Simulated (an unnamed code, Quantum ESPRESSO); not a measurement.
**Mode couplings of V (Im-3m) in a second program**

Wanted: phonons, linewidths and couplings of V (Im-3m) from a second program.

Calculated with the unnamed code and Quantum ESPRESSO 7.5; DFT PBE, scalar-relativistic, plane waves, PAW, in the first sound run; inputs show where later runs differ.

## (1) The starting structure

The structure is cubic, space group Im-3m (No. 229). Conventional cell: a = 3.029 Å, b = 3.029 Å, c = 3.029 Å, α = 90.00°, β = 90.00°, γ = 90.00°. Nearest to V lie 8 V at 2.62 Å.

## (2) Relaxation

Lattice constant and positions set the bands and the force constants, so the cell is relaxed first.

The input, input.yaml:

```yaml
crystal:
  lattice:
    - [-1.51435, 1.51435, 1.51435]
    - [1.51435, -1.51435, 1.51435]
    - [1.51435, 1.51435, -1.51435]
  atoms:
    - { symbol: V, position: [0.0, 0.0, 0.0] }
kpoints:
  mp_grid: { grid: [14, 14, 14] }
hamiltonian:
  xc: pbe
scf:
  occupations: { method: gaussian, width: 0.1 }
output:
  forces: true
  stress: true
  eigenvalues: true
relax:
  adjacent_minimum: "off"
  f_tol: 0.005
  max_steps: 80
  cell: { stress_tol: 0.05 }
```

On the command line:

```sh
$ dft run input.yaml --threads 4 --pin off --max-ram 8192MiB --backend cpu --events-out ev --progress --plain --runs-dir out
```

Numbers of over 12 decimals in the logs are rounded to 6 here.

The log of the run:

```text
[the first part of the log is left out]
  E_local      = -892.443190  (includes V_loc(G=0)·N_el)
  E_nonlocal   = -45.601129
  E_hartree    = 410.436939
  E_xc         = -130.546230
  E_vxc        = -165.509509  (∫ρ·V_xc dr)
  E_paw        = -1112.722174  (= ΣΔE_a)
  E_vpaw       = -197.753825  (= ΣTr[D̂ρ^β])
  E_aug_tail   = 0.000253  (compensation charges beyond the density's cutoff)
  E_ewald      = -1478.042013
  E_smearing   = -0.006225  (= −TS)
  E_closure    = 0.000000  (closes the sum)
  Σ components = -2912.420554   (vs F -2912.420554, Δ=0.00e0)
--- Forces (eV/Å), atoms counted from 1 ---
  atom   1  V     -0.00000000    -0.00000000     0.00000000
  max |Σ_I F_I| component: 2.67e-32 eV/Å
--- Stress (GPa, compression-positive) ---
        0.006573       0.000000      -0.000000
        0.000000       0.006573       0.000000
        0.000000      -0.000000       0.006573
  P = ⅓ Tr σ = 0.0066 GPa (0.066 kbar)
--- Band table (eV; the first three rows and the last of 104) ---
  k-point 0: bands = ["-47.1242", "-20.4191", "-20.4191", "-20.4191", "9.9685", "16.9809", "16.9809", "16.9809", "19.0003", "19.0003", "37.1176"]
  k-point 1: bands = ["-47.1145", "-20.4661", "-20.4335", "-20.4195", "10.1744", "16.8932", "16.9613", "17.1285", "18.9010", "19.0064", "36.7251"]
  k-point 2: bands = ["-47.0872", "-20.5965", "-20.4735", "-20.4204", "10.7631", "16.6550", "16.8604", "17.5560", "18.7125", "19.0294", "35.5778"]
  k-point 103: bands = ["-46.7874", "-21.0389", "-21.0389", "-21.0389", "13.5614", "13.5614", "20.3079", "20.3079", "20.3079", "26.7924", "26.7924"]
--- Relaxed structure (4 steps of the walk, 4 accepted, 1 SCFs on fresh bases) ---
  F+E_penalty+E_count = -2912.42055380 eV   max|allowed force component| = 0.000e0 eV/Å   (the final SCF, on the basis selected at the relaxed cell)
  cell:  # Å, volume = 13.4451 Å³
    - [-1.497965, 1.497965, 1.497965]
    - [1.497965, -1.497965, 1.497965]
    - [1.497965, 1.497965, -1.497965]
  atoms:
    - { symbol: V, position: [0.0, 0.0, 0.0] }
```

It took 1.5 s on 4 threads of Arm Neoverse V2, shared host; peak memory 0.29 GiB.

This run has no spin polarisation, although V can carry a moment.

Step by step:

| step | energy less that of the first step (eV) | largest force component (eV/Å) | pressure (GPa) | volume (Å³) |
| --- | --- | --- | --- | --- |
| 1 | 0.0000 | 0.0000 | -5.70 | 13.89 |
| 2 | -0.0082 | 0.0000 | 1.13 | 13.36 |
| 3 | -0.0084 | 0.0000 | -0.06 | 13.45 |
| 4 | -0.0084 | 0.0000 | 0.00 | 13.45 |
| 5 | -0.0082 | 0.0000 | 0.01 | 13.45 |

The log counts 1 steps on a newly chosen plane-wave basis, not all of them marked here; energy and pressure can jump at such steps.

| conventional cell, symmetrised | before | after | change |
| --- | --- | --- | --- |
| a (Å) | 3.029 | 2.996 | -1.1 % |
| b (Å) | 3.029 | 2.996 | -1.1 % |
| c (Å) | 3.029 | 2.996 | -1.1 % |
| volume (Å³/atom) | 13.89 | 13.45 | -3.2 % |

The relaxed structure:

```xyz
1
Lattice="-1.4980 1.4980 1.4980 1.4980 -1.4980 1.4980 1.4980 1.4980 -1.4980" Properties=species:S:1:pos:R:3 pbc="T T T"
V     0.0000    0.0000    0.0000
```

Numbers from this step:

```yaml
pressure: 0.006573 GPa
volume_per_atom: 13.45 Å³
metallic_on_mesh: yes
gap_on_the_k_mesh: 0 eV
```

The largest force is now zero by symmetry and the largest stress component 0.0066 GPa.

## (3) Ground state with pw.x

ph.x needs a tightly converged ground state on the same k mesh; the cell is that of the step before.

This step: DFT PBE, scalar-relativistic, plane waves, GBRV ultrasoft pseudopotentials (Quantum ESPRESSO 7.5).

The input, pw.in:

```
 &control
    calculation='scf',
    prefix='x',
    outdir='./tmp',
    pseudo_dir='./pseudo',
    tprnfor=.true.,
    tstress=.true.,
 /
 &system
    ibrav=0,
    nat=1,
    ntyp=1,
    ecutwfc=45.0,
    ecutrho=360.0,
    occupations='smearing',
    smearing='fd',
    degauss=0.00734986,
    nbnd=14,
 /
 &electrons
    conv_thr=1.0d-11,
    mixing_beta=0.5,
 /
ATOMIC_SPECIES
 V      50.9415  V.upf
CELL_PARAMETERS angstrom
    -1.497964943    1.497964943    1.497964943
     1.497964943   -1.497964943    1.497964943
     1.497964943    1.497964943   -1.497964943
ATOMIC_POSITIONS crystal
 V      0.000000000   0.000000000   0.000000000
K_POINTS automatic
 15 15 15 0 0 0
```

On the command line:

```sh
$ OMP_NUM_THREADS=1 mpirun -n 4 pw.x -nk 4 -in pw.in > pw.x.log
```

The log of the run:

```text
Program PWSCF v.7.5

     This program is part of the open-source Quantum ESPRESSO suite
     for quantum simulation of materials; please cite
         "P. Giannozzi et al., J. Phys.:Condens. Matter 21 395502 (2009);
         "P. Giannozzi et al., J. Phys.:Condens. Matter 29 465901 (2017);
         "P. Giannozzi et al., J. Chem. Phys. 152 154105 (2020);
     in publications or presentations arising from this work. More details at

     Message from routine setup:
     using ibrav=0 with symmetry is DISCOURAGED, use correct ibrav instead

     G-vector sticks info
     --------------------
     sticks:   dense  smooth     PW     G-vecs:    dense   smooth      PW
     Sum         649     333    117                10473     3781     767

     Using Slab Decomposition

     bravais-lattice index     =            0
     lattice parameter (alat)  =       4.9030  a.u.
     unit-cell volume          =      90.7322 (a.u.)^3
     number of atoms/cell      =            1
     number of atomic types    =            1
     number of electrons       =        13.00
     number of Kohn-Sham states=           14
     kinetic-energy cutoff     =      45.0000  Ry
     charge density cutoff     =     360.0000  Ry
     scf convergence threshold =      1.0E-11
     mixing beta               =       0.5000
     number of iterations used =            8  plain     mixing
     Exchange-correlation=  SLA  PW   PBX  PBC
                           (   1   4   3   4   0   0   0)

     celldm(1)=   4.902992  celldm(2)=   0.000000  celldm(3)=   0.000000
     celldm(4)=   0.000000  celldm(5)=   0.000000  celldm(6)=   0.000000

     crystal axes: (cart. coord. in units of alat)
               a(1) = (  -0.577350   0.577350   0.577350 )
               a(2) = (   0.577350  -0.577350   0.577350 )
               a(3) = (   0.577350   0.577350  -0.577350 )

     reciprocal axes: (cart. coord. in units 2 pi/alat)
               b(1) = ( -0.000000  0.866025  0.866025 )
               b(2) = (  0.866025 -0.000000  0.866025 )
               b(3) = (  0.866025  0.866025  0.000000 )

     PseudoPot. # 1 for V  read from file:
     ./pseudo/V.upf
     Pseudo is Ultrasoft + core correction, Zval = 13.0
     Using radial grid of  853 points,  6 beta functions with:
                l(1) =   0
                l(2) =   0
                l(3) =   1
                l(4) =   1
                l(5) =   2
                l(6) =   2
     Q(r) pseudized with  8 coefficients,  rinner =    1.100   1.100   1.100
                                                       1.100   1.100

     atomic species   valence    mass     pseudopotential
     V                13.00    50.94150     V ( 1.00)

     48 Sym. Ops., with inversion, found

   Cartesian axes

     site n.     atom                  positions (alat units)
         1        V      tau(   1) = (   0.0000000   0.0000000   0.0000000  )

     number of k points=   120  Fermi-Dirac smearing, width (Ry)=  0.0073

     Number of k-points >= 100: set verbosity='high' to print them.

     Dense  grid:    10473 G-vectors     FFT dimensions: (  30,  30,  30)

     Smooth grid:     3781 G-vectors     FFT dimensions: (  24,  24,  24)

     Check: negative core charge=   -0.000004

     Initial potential from superposition of free atoms

     starting charge      12.9988, renormalised to      13.0000

     negative rho (up, down):  7.233E-04 0.000E+00
     Starting wfcs are   10 randomized atomic wfcs +    4 random wfcs

     Self-consistent Calculation

     iteration #  1     ecut=    45.00 Ry     beta= 0.50
     Davidson diagonalization with overlap
     ethr =  1.00E-02,  avg # of iterations =  3.8

     Threshold (ethr) on eigenvalues was too large:
     Diagonalizing with lowered threshold

     Davidson diagonalization with overlap
     ethr =  5.70E-04,  avg # of iterations =  1.0

     negative rho (up, down):  8.784E-04 0.000E+00

     total energy              =    -145.05230548 Ry
     estimated scf accuracy    <       0.07498215 Ry

     iteration #  2     ecut=    45.00 Ry     beta= 0.50
     Davidson diagonalization with overlap
     ethr =  5.77E-04,  avg # of iterations =  1.9

     negative rho (up, down):  8.598E-04 0.000E+00

     total energy              =    -145.07394573 Ry
     estimated scf accuracy    <       0.01447876 Ry

     iteration #  3     ecut=    45.00 Ry     beta= 0.50
     Davidson diagonalization with overlap
     ethr =  1.11E-04,  avg # of iterations =  1.4

     negative rho (up, down):  8.882E-04 0.000E+00

     total energy              =    -145.07683738 Ry
     estimated scf accuracy    <       0.00023620 Ry

     iteration #  4     ecut=    45.00 Ry     beta= 0.50
     Davidson diagonalization with overlap
     ethr =  1.82E-06,  avg # of iterations =  1.9

     negative rho (up, down):  8.896E-04 0.000E+00

     total energy              =    -145.07684992 Ry
     estimated scf accuracy    <       0.00000141 Ry

     iteration #  5     ecut=    45.00 Ry     beta= 0.50
     Davidson diagonalization with overlap
     ethr =  1.09E-08,  avg # of iterations =  1.9

     negative rho (up, down):  8.904E-04 0.000E+00

     total energy              =    -145.07685028 Ry
     estimated scf accuracy    <       0.00000018 Ry

     iteration #  6     ecut=    45.00 Ry     beta= 0.50
     Davidson diagonalization with overlap
     ethr =  1.40E-09,  avg # of iterations =  2.0

     negative rho (up, down):  8.903E-04 0.000E+00

     total energy              =    -145.07685031 Ry
     estimated scf accuracy    <          8.4E-09 Ry

     iteration #  7     ecut=    45.00 Ry     beta= 0.50
     Davidson diagonalization with overlap
     ethr =  6.48E-11,  avg # of iterations =  1.7

     negative rho (up, down):  8.903E-04 0.000E+00

     total energy              =    -145.07685031 Ry
     estimated scf accuracy    <          1.1E-10 Ry

     iteration #  8     ecut=    45.00 Ry     beta= 0.50
     Davidson diagonalization with overlap
     ethr =  8.45E-13,  avg # of iterations =  2.0

     negative rho (up, down):  8.904E-04 0.000E+00

     End of self-consistent calculation

     Number of k-points >= 100: set verbosity='high' to print the bands.

     the Fermi energy is    16.6566 ev

!    total energy              =    -145.07685031 Ry
     estimated scf accuracy    <          1.7E-12 Ry
     smearing contrib. (-TS)   =      -0.00405559 Ry
     internal energy E=F+TS    =    -145.07279473 Ry

     The total energy is F=E-TS. E is the sum of the following terms:
     one-electron contribution =     -45.99766458 Ry
     hartree contribution      =      29.20429886 Ry
     xc contribution           =     -19.64534473 Ry
     ewald contribution        =    -108.63408428 Ry

     convergence has been achieved in   8 iterations

     negative rho (up, down):  8.904E-04 0.000E+00

     Forces acting on atoms (cartesian axes, Ry/au):

     atom    1 type  1   force =     0.00000000    0.00000000    0.00000000

     Total force =     0.000000     Total SCF correction =     0.000000

     Computing stress (Cartesian axis) and pressure

     negative rho (up, down):  8.904E-04 0.000E+00
          total   stress  (Ry/bohr**3)                   (kbar)     P=        2.03
   0.00001377  -0.00000000  -0.00000000            2.03       -0.00       -0.00
  -0.00000000   0.00001377  -0.00000000           -0.00        2.03       -0.00
  -0.00000000  -0.00000000   0.00001377           -0.00       -0.00        2.03

     Writing all to output data dir ./tmp/x.save/ :
     XML data file, charge density, pseudopotentials, collected wavefunctions

   JOB DONE.
```

This step gave:

| Item | Value |
| --- | --- |
| pressure | 0.2030 GPa |

With these potentials, mesh and smearing the cell is at 0.20 GPa.

[end of part 1 of 5]

[Logs are printed without paths, hosts, clocks, repeated set-up lines and the standing remarks that a program may print on its own settings, such as how far it seeks lower states.]

[Hosts, paths, dates, database ids (printed as entryN), source tags and the programs' standing remarks are cut or masked in the printed files.]
